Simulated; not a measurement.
# Random alloy of the zinc-blende AlAs-InAs line, x = 0.25 (64 atoms), relaxed: mesh and functional compared

Which bonds does the relaxation leave, and how do the Kohn-Sham gap, forces and pressure change with k-mesh and functional?

Calculated with an electronic-structure code: Kohn-Sham DFT, PBE, PAW (set soft_2), plane waves; cutoff 420 eV, k-mesh 2×2×2, fermi-dirac smearing of 0.1 eV.

**The cell**

The cell holds 64 atoms: 24 Al, 32 As and 8 In. Cell: a = 11.690 Å, b = 11.690 Å, c = 11.690 Å, α = 90.0°, β = 90.0°, γ = 90.0°. It derives from AlAs (zinc-blende AlAs-InAs) and InAs, repeated 2×2×2. Zinc-blende AlAs-InAs: 64 atoms, 8 of 32 Al sites given to In at random, cell and internal coordinates interpolated linearly between the end members (Vegard's rule); not relaxed, displaced by a Gaussian of 0.02 Å. Lattice constants are starting values near those of PBE.

Cell and atoms were relaxed with PBE. The walk converged after 4 steps by the program's count, with a largest force component of 0.00555 eV/Å; it began at an r.m.s. force component of 0.51 eV/Å. The edges went from 11.690, 11.690, 11.690 to 11.672, 11.674, 11.672 Å, and the volume from 24.961 to 24.852 Å³ an atom (-0.4 %).

The input of the reference single point:

```yaml
crystal:
  lattice:
    - [11.67201, 6.0e-05, -0.0007]
    - [6.0e-05, 11.67425, 0.00103]
    - [-0.0007, 0.00103, 11.67238]
  atoms:
    - { symbol: Al, position: [0.00052, 0.00406, 0.99988] }
    - { symbol: As, position: [0.12669, 0.1254, 0.12329] }
    - { symbol: Al, position: [0.00258, 0.248, 0.24587] }
    - { symbol: As, position: [0.13285, 0.36686, 0.3669] }
    [... 58 atom lines left out ...]
    - { symbol: Al, position: [0.74555, 0.75469, 0.50034] }
    - { symbol: As, position: [0.86178, 0.87765, 0.62701] }
kpoints:
  mp_grid: { grid: [2, 2, 2] }
hamiltonian:
  xc: pbe
scf:
  occupations: { method: fermi_dirac, width: 0.1 }
output:
  forces: true
  stress: true
  populations: true
  dos:
    method: { smearing: { sigma: 0.08 } }
    de: 0.05
    projected: { site_lists: { Al: [Al], As: [As], In: [In] } }
  eigenvalues: true
  write_density: true
  write_potential: true
  volumetric_format: npy
```

**Bonds after relaxation**

Bonds by pair of elements; cutoffs follow the first minimum of g(r), held within bounds set by covalent radii, and pairs that aren't listed don't count as bonded:

| pair A-B | cutoff (Å) | bonds | mean length (Å) | spread (Å) | shortest (Å) | B about A | A about B |
| --- | --- | --- | --- | --- | --- | --- | --- |
| As-Al | 2.93 | 96 | 2.49 | 0.014 | 2.45 | 3 | 4 |
| As-In | 3.08 | 32 | 2.64 | 0.011 | 2.62 | 1 | 4 |

How many atoms have how many bonded neighbours:

| element | mean | 4 |
| --- | --- | --- |
| Al | 4 | 24 |
| As | 4 | 32 |
| In | 4 | 8 |

**Levels of theory**

Single points at the relaxed geometry:

```
functional  k-mesh  Kohn-Sham gap (eV)  pressure (GPa)  r.m.s. force component (eV/Å)  SCF cycles  time
       PBE   2×2×2               1.094            0.00                          0.002           8  12 s
       PBE   3×3×3               1.095            0.01                          0.002           8  24 s
    r2SCAN   2×2×2               1.637           -1.94                          0.017           8  20 s
    PBEsol   2×2×2               1.016           -2.10                          0.027           8  10 s
```

The gap is that between the highest filled and lowest empty Kohn-Sham level on the run's k-points. Cutoffs: 420 eV for PBE and PBEsol; 500 eV for r2SCAN.

**Findings**

The Kohn-Sham gap is 1.09 eV with PBE on the 2×2×2 mesh and 1.09 eV on 3×3×3. On the reference's mesh the gap changes with r2SCAN by +0.54 eV and PBEsol by -0.08 eV. Against the reference the pressure changes with r2SCAN by -1.9 GPa and PBEsol by -2.1 GPa; a negative change means a smaller volume than PBE would take. The denser mesh moves the energy by -1.3 meV/atom and the pressure by +0.01 GPa.

Limits: All single points share the geometry relaxed with PBE. One random arrangement of the atoms on their sites. Spin–orbit coupling is left out; it splits the top valence bands of compounds with Ge, As, Se, Sb or Te and narrows their gaps.

Wall times in the study that this comes from, which may hold more runs than are used here (Al3InAs4, 64 atoms), all on 1 × NVIDIA H100 80GB HBM3 with 6 threads of AMD EPYC 7R13 (Zen 3), shared host:

| run | level | k-mesh | cutoff | wall time |
| --- | --- | --- | --- | --- |
| SCF | PBE | 2×2×2 | 420 eV | 8.5 s |
| cell relaxation | PBE | 2×2×2 | 420 eV | 17 s |
| SCF and DOS | PBE | 2×2×2 | 420 eV | 12 s |
| SCF and DOS | PBE | 3×3×3 | 420 eV | 24 s |
| SCF and DOS | r2SCAN | 2×2×2 | 500 eV | 20 s |
| SCF and DOS | PBEsol | 2×2×2 | 420 eV | 10 s |

[Logs are printed without paths, hosts, clocks, repeated set-up lines and the standing remarks that a program may print on its own settings, such as how far it seeks lower states.]

[Hosts, paths, dates, database ids (printed as entryN), source tags and the programs' standing remarks are cut or masked in the printed files.]
